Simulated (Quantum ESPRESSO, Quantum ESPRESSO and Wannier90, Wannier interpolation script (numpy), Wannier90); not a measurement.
## 1T TiS2 monolayer: intrinsic spin Hall effect

Wanted: a Wannier model of 1T TiS2 monolayer with spin–orbit coupling and its spin Hall conductivity.

Program: Quantum ESPRESSO and Wannier90. Level of theory: PBE, plane waves, spinors with spin–orbit coupling; Wannier interpolation. Results are calculated unless marked as measured.

**1. Starting point**

The cell holds 3 atoms: 1 Ti and 2 S. Its edges and angles: a = 3.636 Å, b = 3.636 Å, c = 16.060 Å, α = 90.0°, β = 90.0°, γ = 120.0°. own sheet built from covalent radii, 13 A of vacuum; start for a relaxation. Vacuum lies along c.

As a file:

```cif
data_structure
_symmetry_space_group_name_H-M 'P 1'
_symmetry_Int_Tables_number 1
_cell_length_a 3.6358
_cell_length_b 3.6358
_cell_length_c 16.0600
_cell_angle_alpha 90.000
_cell_angle_beta 90.000
_cell_angle_gamma 120.000
_cell_volume 183.86
loop_
_atom_site_label
_atom_site_type_symbol
_atom_site_fract_x
_atom_site_fract_y
_atom_site_fract_z
_atom_site_occupancy
Ti1 Ti 0.00000 0.00000 0.50000 1
S2 S 0.33333 0.66667 0.59521 1
S3 S 0.66667 0.33333 0.40479 1
```

 

**2. Coarse relaxation**

The built sheet is only a guess, so atoms and in-plane cell are relaxed first, cheaply: no spin–orbit coupling and a coarse mesh. The height of the cell is held.

Contents of relax.in:

```
&control
  calculation = 'vc-relax', prefix = 'w', outdir = './tmp', pseudo_dir = './pseudo', forc_conv_thr = 2e-03, etot_conv_thr = 1e-5, nstep = 45
/
&system
  ibrav = 0, nat = 3, ntyp = 2
  ecutwfc = 76
  occupations = 'smearing', smearing = 'fd', degauss = 0.003675
/
&electrons
  conv_thr = 1e-09, mixing_beta = 0.4, electron_maxstep = 100
/
&ions
/
&cell
  cell_dofree = '2Dxy', press_conv_thr = 2.0
/
CELL_PARAMETERS angstrom
 3.6358000000 0.0000000000 0.0000000000
 -1.8179000000 3.1486950000 0.0000000000
 0.0000000000 0.0000000000 16.0600000000
ATOMIC_SPECIES
 Ti 1.0 Ti.upf
 S 1.0 S.upf
ATOMIC_POSITIONS crystal
 Ti 0.0000000000 0.0000000000 0.5000000000
 S 0.3333333300 0.6666666700 0.5952099700
 S 0.6666666700 0.3333333300 0.4047900300
K_POINTS automatic
 5 5 1 0 0 0
```

Run with:

```sh
OMP_NUM_THREADS=1 mpirun -n 4 pw.x -nk 4 -in relax.in > relax.out
```

The log of the run:

```text
[excerpt: banner, timings and solver notes left out]
Program PWSCF v.7.5 starts
     bravais-lattice index     =            0
     lattice parameter (alat)  =       6.8707  a.u.
     unit-cell volume          =    1240.7170 (a.u.)^3
     number of atoms/cell      =            3
     number of atomic types    =            2
     number of electrons       =        24.00
     number of Kohn-Sham states=           16
[...]
Called by electrons:
     Called by c_bands:
     Called by *egterg:
     Called by h_psi:
                                        0.00s GPU  (    1293 calls)
     General routines
     Parallel routines
=------------------------------------------------------------------------------=
   JOB DONE.
=------------------------------------------------------------------------------=
=------------------------------------------------------------------------------=
   JOB DONE.
=------------------------------------------------------------------------------=
[key lines of the parts left out:]
!    total energy              =    -163.14054400 Ry
the Fermi energy is    -0.9543 ev
convergence has been achieved in  17 iterations
```

Elapsed: 1.8 min, on 4 MPI ranks of Arm Neoverse V2, shared host; 7.3 min of CPU time.

Over 12 geometries the lattice constant goes from 3.636 to 3.418 Å and the thickness between the outer atoms from 3.06 to 2.84 Å; the total force ends at 2.0e-4 eV/Å.

**3. Relaxation**

A finer mesh and a tighter force limit finish the relaxation; a new start also renews the basis for the changed cell.

Contents of relax.in:

```
&control
  calculation = 'vc-relax', prefix = 'w', outdir = './tmp', pseudo_dir = './pseudo', forc_conv_thr = 4e-04, etot_conv_thr = 1e-5, nstep = 45
/
&system
  ibrav = 0, nat = 3, ntyp = 2
  ecutwfc = 76
  occupations = 'smearing', smearing = 'fd', degauss = 0.003675
/
&electrons
  conv_thr = 1e-09, mixing_beta = 0.4, electron_maxstep = 100
/
&ions
/
&cell
  cell_dofree = '2Dxy', press_conv_thr = 0.5
/
CELL_PARAMETERS angstrom
 3.4175839313 0.0000000000 0.0000000000
 -1.7087919656 2.9597145040 0.0000000000
 0.0000000000 0.0000000000 16.0600000000
ATOMIC_SPECIES
 Ti 1.0 Ti.upf
 S 1.0 S.upf
ATOMIC_POSITIONS crystal
 Ti -0.0000000000 -0.0000000000 0.5000000000
 S 0.3333333333 0.6666666667 0.5884313340
 S 0.6666666667 0.3333333333 0.4115686660
K_POINTS automatic
 8 8 1 0 0 0
```

The log of the run:

```text
[excerpt: banner, timings and solver notes left out]
[banner, memory and clock lines left out]
     bravais-lattice index     =            0
     lattice parameter (alat)  =       6.4583  a.u.
     unit-cell volume          =    1096.2539 (a.u.)^3
     number of atoms/cell      =            3
     number of atomic types    =            2
     number of electrons       =        24.00
     number of Kohn-Sham states=           16
[...]
total   stress  (Ry/bohr**3)                   (kbar)     P=        0.06
   0.00000077  -0.00000000   0.00000000            0.11       -0.00        0.00
  -0.00000000   0.00000077   0.00000000           -0.00        0.11        0.00
   0.00000000   0.00000000  -0.00000036            0.00        0.00       -0.05
     XML data file, charge density, pseudopotentials, collected wavefunctions
                                        0.00s GPU  (    1172 calls)
                                        0.00s GPU  (    1172 calls)
[key lines of the parts left out:]
!    total energy              =    -163.14426968 Ry
the Fermi energy is    -0.9441 ev
convergence has been achieved in  15 iterations
```

Wall time 78 s (4 MPI ranks).

Over 8 geometries the lattice constant goes from 3.418 to 3.410 Å and the thickness between the outer atoms from 2.84 to 2.84 Å; the total force ends at 0.0073 eV/Å.

**4. Self-consistent run**

A spin Hall current needs spin–orbit coupling here, so the states are spinors from the start. The run fixes the density and the energy scale for the windows of the Wannier step.

Contents of scf.in:

```
&control
  calculation = 'scf', prefix = 'w', outdir = './tmp', pseudo_dir = './pseudo'
/
&system
  ibrav = 0, nat = 3, ntyp = 2
  ecutwfc = 71
  occupations = 'smearing', smearing = 'fd', degauss = 0.003675
  nbnd = 39
  noncolin = .true., lspinorb = .true.
/
&electrons
  conv_thr = 1e-09, mixing_beta = 0.4, mixing_mode = 'plain', electron_maxstep = 100
/
CELL_PARAMETERS angstrom
 3.40993726 0.00000000 0.00000000
 -1.70496863 2.95309230 0.00000000
 0.00000000 0.00000000 16.06000000
ATOMIC_SPECIES
 Ti 1.0 Ti.upf
 S 1.0 S.upf
ATOMIC_POSITIONS crystal
 Ti -0.00000000 -0.00000000 0.50000000
 S 0.33333333 0.66666667 0.58854955
 S 0.66666667 0.33333333 0.41145045
K_POINTS automatic
 7 7 1 0 0 0
```

Run with:

```sh
OMP_NUM_THREADS=1 mpirun -n 4 pw.x -nk 4 -in scf.in > scf.out
```

The log of the run:

```text
[excerpt: banner, timings and solver notes left out]
[banner, memory and clock lines left out]
     bravais-lattice index     =            0
     lattice parameter (alat)  =       6.4438  a.u.
     unit-cell volume          =    1091.3538 (a.u.)^3
     number of atoms/cell      =            3
     number of atomic types    =            2
     number of electrons       =        24.00
     number of Kohn-Sham states=           39
     kinetic-energy cutoff     =      71.0000  Ry
     charge density cutoff     =     284.0000  Ry
     scf convergence threshold =      1.0E-09
     mixing beta               =       0.4000
     number of iterations used =            8  plain     mixing
     Exchange-correlation= PBE
                           (   1   4   3   4   0   0   0)
     Non magnetic calculation with spin-orbit
     celldm(1)=   6.443848  celldm(2)=   0.000000  celldm(3)=   0.000000
     celldm(4)=   0.000000  celldm(5)=   0.000000  celldm(6)=   0.000000
     crystal axes: (cart. coord. in units of alat)
               a(1) = (   1.000000   0.000000   0.000000 )
               a(2) = (  -0.500000   0.866025   0.000000 )
               a(3) = (   0.000000   0.000000   4.709764 )
     reciprocal axes: (cart. coord. in units 2 pi/alat)
               b(1) = (  1.000000  0.577350 -0.000000 )
               b(2) = (  0.000000  1.154701  0.000000 )
               b(3) = (  0.000000 -0.000000  0.212325 )
     PseudoPot. # 1 for Ti read from file:
     ./pseudo/Ti.upf
     Pseudo is Norm-conserving + core correction, Zval = 12.0
     Generated using ONCVPSP code by D. R. Hamann
     PseudoPot. # 2 for S  read from file:
     ./pseudo/S.upf
     Pseudo is Norm-conserving + core correction, Zval =  6.0
     Generated using ONCVPSP code by D. R. Hamann
     atomic species   valence    mass     pseudopotential
     Ti               12.00     1.00000     Ti( 1.00)
     S                 6.00     1.00000     S ( 1.00)
     12 Sym. Ops., with inversion, found
   Cartesian axes
     site n.     atom                  positions (alat units)
         1        Ti     tau(   1) = (   0.0000000   0.0000000   2.3548820  )
         2        S      tau(   2) = (  -0.0000000   0.5773503   2.7719295  )
         3        S      tau(   3) = (   0.5000000   0.2886751   1.9378345  )
     number of k points=     8  Fermi-Dirac smearing, width (Ry)=  0.0037
                       cart. coord. in units 2pi/alat
        k(    1) = (   0.0000000   0.0000000   0.0000000), wk =   0.0204082
[... cut ...]
   -13.6769 -13.6769 -13.0314 -13.0314  -5.0571  -5.0571  -4.6825  -4.6825
    -4.1625  -4.1625  -3.5636  -3.5636  -2.2577  -2.2577  -2.1485  -2.1485
    -0.6473  -0.6473   0.5532   0.5532   0.8146   0.8146   2.1162   2.1162
     2.4744   2.4744   5.4604   5.4605   5.8148   5.8149   6.5664
          k = 0.0000 0.4949 0.0000 ( 11043 PWs)   bands (ev):
   -58.6354 -58.6354 -35.3362 -35.3362 -34.7065 -34.7065 -34.6448 -34.6448
   -13.1184 -13.1184 -12.8664 -12.8664  -5.9797  -5.9797  -4.9885  -4.9885
    -3.8522  -3.8522  -3.6495  -3.6495  -2.8086  -2.8086  -2.3487  -2.3487
    -0.8538  -0.8538   0.5452   0.5452   0.9189   0.9189   2.6217   2.6217
     2.9092   2.9092   5.2694   5.2694   5.8156   5.8156   6.9859
          k = 0.1429 0.2474 0.0000 ( 11033 PWs)   bands (ev):
   -58.6409 -58.6409 -35.3145 -35.3145 -34.6691 -34.6691 -34.6440 -34.6440
   -13.8515 -13.8515 -13.0812 -13.0812  -4.8225  -4.8225  -4.7791  -4.7791
    -3.9030  -3.9030  -3.3082  -3.3082  -2.6810  -2.6810  -1.9047  -1.9047
    -0.1950  -0.1950   0.2940   0.2940   0.8135   0.8135   2.0144   2.0144
     2.1895   2.1895   5.3101   5.3101   5.5965   5.5965   6.7496
          k = 0.1429 0.4124 0.0000 ( 11029 PWs)   bands (ev):
   -58.6363 -58.6363 -35.3316 -35.3316 -34.6961 -34.6961 -34.6500 -34.6500
   -13.2498 -13.2498 -12.9167 -12.9167  -5.3681  -5.3681  -4.9576  -4.9576
    -3.9679  -3.9679  -3.7335  -3.7335  -3.1572  -3.1572  -2.5136  -2.5136
    -0.2427  -0.2427   0.4969   0.4969   0.8341   0.8341   1.9740   1.9740
     2.7667   2.7667   5.9642   5.9642   6.5658   6.5658   7.0120
          k = 0.1429 0.5774 0.0000 ( 11002 PWs)   bands (ev):
   -58.6343 -58.6343 -35.3396 -35.3396 -34.7089 -34.7089 -34.6514 -34.6514
   -12.9567 -12.9567 -12.8155 -12.8155  -5.9357  -5.9357  -5.0228  -5.0228
    -3.8218  -3.8218  -3.7447  -3.7447  -3.1837  -3.1837  -2.9335  -2.9335
    -0.3281  -0.3281   0.5884   0.5884   0.8186   0.8186   2.2150   2.2150
     2.9079   2.9079   6.0429   6.0429   6.1161   6.1161   7.6826
          k = 0.2857 0.4949 0.0000 ( 10991 PWs)   bands (ev):
   -58.6338 -58.6338 -35.3404 -35.3404 -34.7062 -34.7062 -34.6590 -34.6590
   -12.8644 -12.8644 -12.8203 -12.8203  -5.3689  -5.3689  -5.1328  -5.1328
    -4.4763  -4.4763  -3.6910  -3.6910  -3.4613  -3.4613  -3.0992  -3.0992
     0.1377   0.1377   0.5855   0.5855   0.7015   0.7015   1.9760   1.9760
     2.6493   2.6493   6.6876   6.6876   6.8129   6.8129   7.3923
     the Fermi energy is    -0.9370 ev
!    total energy              =    -163.12846116 Ry
     estimated scf accuracy    <          8.2E-11 Ry
     smearing contrib. (-TS)   =      -0.00060247 Ry
     internal energy E=F+TS    =    -163.12785869 Ry
     The total energy is F=E-TS. E is the sum of the following terms:
     one-electron contribution =    -632.35397963 Ry
     hartree contribution      =     316.33922120 Ry
     xc contribution           =     -30.09994911 Ry
     ewald contribution        =     182.98684884 Ry
     convergence has been achieved in  12 iterations
     XML data file, charge density, pseudopotentials, collected wavefunctions
                                        0.00s GPU  (     107 calls)
                                        0.00s GPU  (     107 calls)
```

Run time: 36 s. Hardware: 4 MPI ranks.

This step gave:

| Quantity | Value |
| --- | --- |
| Fermi energy | -0.937 eV |

The run, held to time reversal, converged; its Fermi energy lies at -0.94 eV on this program's zero.

**5. States along a path**

A path that lies mostly off the mesh serves as the test of the interpolation.

Contents of bands.in:

```
&control
  calculation = 'bands', prefix = 'w', outdir = './tmp', pseudo_dir = './pseudo', verbosity = 'low'
/
&system
  ibrav = 0, nat = 3, ntyp = 2
  ecutwfc = 71
  occupations = 'smearing', smearing = 'fd', degauss = 0.003675
  nbnd = 39
  noncolin = .true., lspinorb = .true.
/
&electrons
  conv_thr = 1e-09, mixing_beta = 0.4, mixing_mode = 'plain', electron_maxstep = 100, diago_full_acc = .true.
/
CELL_PARAMETERS angstrom
 3.40993726 0.00000000 0.00000000
 -1.70496863 2.95309230 0.00000000
 0.00000000 0.00000000 16.06000000
ATOMIC_SPECIES
 Ti 1.0 Ti.upf
 S 1.0 S.upf
ATOMIC_POSITIONS crystal
 Ti -0.00000000 -0.00000000 0.50000000
 S 0.33333333 0.66666667 0.58854955
 S 0.66666667 0.33333333 0.41145045
K_POINTS crystal_b
4
 0.00000000 0.00000000 0.00000000 10
 0.50000000 -0.00000000 0.00000000 10
 0.33333333 0.33333333 0.00000000 10
 0.00000000 0.00000000 0.00000000 10
```

Run with:

```sh
OMP_NUM_THREADS=1 mpirun -n 4 pw.x -nk 4 -in bands.in > bands.out
```

The log of the run:

```text
[excerpt: banner, timings and solver notes left out]
[banner, memory and clock lines left out]
     bravais-lattice index     =            0
     lattice parameter (alat)  =       6.4438  a.u.
     unit-cell volume          =    1091.3538 (a.u.)^3
     number of atoms/cell      =            3
     number of atomic types    =            2
     number of electrons       =        24.00
     number of Kohn-Sham states=           39
     kinetic-energy cutoff     =      71.0000  Ry
     charge density cutoff     =     284.0000  Ry
     Exchange-correlation= PBE
[...]
2.6296   2.6296   4.2914   4.2914   4.7080   4.7080   5.6605
          k = 0.0000 0.0000 0.0000 ( 11067 PWs)   bands (ev):
   -58.6469 -58.6469 -35.2943 -35.2943 -34.6512 -34.6512 -34.6167 -34.6167
   -14.4942 -14.4942 -13.2770 -13.2770  -5.5374  -5.5374  -3.7249  -3.7249
    -3.6999  -3.6999  -2.3727  -2.3727  -0.9769  -0.9769  -0.9029  -0.9029
    -0.5014  -0.5014  -0.4998  -0.4998   0.1306   0.1306   2.6525   2.6525
     2.6795   2.6795   4.2179   4.2179   4.6481   4.6481   5.4418
     XML data file, pseudopotentials, collected wavefunctions
                                        0.00s GPU  (     534 calls)
                                        0.00s GPU  (     534 calls)
```

Elapsed: 2 min, on 4 MPI ranks; 7.9 min of CPU time.

**6. States on the Wannier mesh**

This interface needs every point of a uniform mesh, without symmetry, and many empty states for the outer window.

Contents of nscf.in:

```
&control
  calculation = 'nscf', prefix = 'w', outdir = './tmp', pseudo_dir = './pseudo', verbosity = 'low'
/
&system
  ibrav = 0, nat = 3, ntyp = 2
  ecutwfc = 71
  occupations = 'smearing', smearing = 'fd', degauss = 0.003675
  nbnd = 102
  noncolin = .true., lspinorb = .true.
  nosym = .true., noinv = .true.
/
&electrons
  conv_thr = 1e-09, mixing_beta = 0.4, mixing_mode = 'plain', electron_maxstep = 100, diago_full_acc = .true.
/
CELL_PARAMETERS angstrom
 3.40993726 0.00000000 0.00000000
 -1.70496863 2.95309230 0.00000000
 0.00000000 0.00000000 16.06000000
ATOMIC_SPECIES
 Ti 1.0 Ti.upf
 S 1.0 S.upf
ATOMIC_POSITIONS crystal
 Ti -0.00000000 -0.00000000 0.50000000
 S 0.33333333 0.66666667 0.58854955
 S 0.66666667 0.33333333 0.41145045
K_POINTS crystal
25
 0.0000000000 0.0000000000 0.0000000000 0.04000000
 0.0000000000 0.2000000000 0.0000000000 0.04000000
 0.0000000000 0.4000000000 0.0000000000 0.04000000
 ... (the rest of the uniform mesh)
```

Run with:

```sh
OMP_NUM_THREADS=1 mpirun -n 4 pw.x -nk 4 -in nscf.in > nscf.out
```

The log of the run:

```text
[excerpt: banner, timings and solver notes left out]
[banner, memory and clock lines left out]
     bravais-lattice index     =            0
     lattice parameter (alat)  =       6.4438  a.u.
     unit-cell volume          =    1091.3538 (a.u.)^3
     number of atoms/cell      =            3
     number of atomic types    =            2
     number of electrons       =        24.00
     number of Kohn-Sham states=          102
     kinetic-energy cutoff     =      71.0000  Ry
     charge density cutoff     =     284.0000  Ry
[...]
13.7679  13.7679  13.9221  13.9221  14.2020  14.2020  14.5458  14.5458
    14.8532  14.8532  14.9480  14.9480  15.2960  15.2960  15.6536  15.6536
    16.8521  16.8521  17.0996  17.0996  18.0730  18.0730  18.5025  18.5025
    18.5948  18.5948  18.6608  18.6608  19.5912  19.5912  19.9816  19.9816
    20.1419  20.1419  21.3752  21.3752  21.6618  21.6618
     the Fermi energy is    -0.9181 ev
     (compare with:    -0.9370 eV, computed in scf)
     XML data file, pseudopotentials, collected wavefunctions
                                        0.00s GPU  (     510 calls)
                                        0.00s GPU  (     510 calls)
```

Run time: 6.5 min. Hardware: 4 MPI ranks.

**7. Overlaps, projections and spin matrices**

Overlaps between neighbouring points give spreads and the position operator; the spin matrices serve the spin current.

Contents of pw2wan.in:

```
&inputpp
  outdir = './tmp', prefix = 'w', seedname = 'w'
  write_mmn = .true., write_amn = .true., write_spn = .true., spn_formatted = .true.
/
```

Run with:

```sh
OMP_NUM_THREADS=1 mpirun -n 4 pw2wannier90.x -in pw2wan.in > pw2wannier90.out
```

The log of the run:

```text
[excerpt: banner, timings and solver notes left out]
[banner, memory and clock lines left out]
     Reading nscf_save data
     ./tmp/w.save/
     IMPORTANT: XC functional enforced from input :
     Exchange-correlation= PBE
                           (   1   4   3   4   0   0   0)
     Any further DFT definition will be discarded
     Please, verify this is what you really want
     Reading collected, re-writing distributed wavefunctions
      Spin CASE ( non-collinear )
  Wannier mode is: standalone
  -----------------
  *** Reading nnkp
  -----------------
[...]
0.000000    0.000000    2.354882  2  1  1    1.000000
[... cut ...]
  *** Compute  A projections
  Number of local k points =       25
  AMN calculated
  ---------------
  *** Compute  M
  ---------------
  Number of local k points =       25
  MMN calculated
  ------------------
  *** Compute  Spin
  ------------------
  Number of local k points =       25
  SPIN calculated
  *** Orbital terms are not computed
  *** SHC terms are not computed
  ----------------
  *** Write bands
  ----------------
  *** Plot info is not printed
  *** Parity info is not printed
  ------------
  *** Stop pp
  ------------
     Internal routines:
     Internal routines:
```

Wall time 45 s (4 MPI ranks); 3 min of CPU time.

[end of part 1 of 2]

[Logs and program files are shortened in this print: banners, set-up blocks, solver, clock and traceback lines can be left out without a mark of their own.]

[Logs are printed without paths, hosts, clocks, repeated set-up lines and the standing remarks that a program may print on its own settings, such as how far it seeks lower states.]

[Hosts, paths, dates, database ids (printed as entryN), source tags and the programs' standing remarks are cut or masked in the printed files.]

[Where a cell is said to come from a database of computed structures, the database is the Materials Project.]

[Lattice constants of own cells that a recipe calls measured were typed without a cited source.]
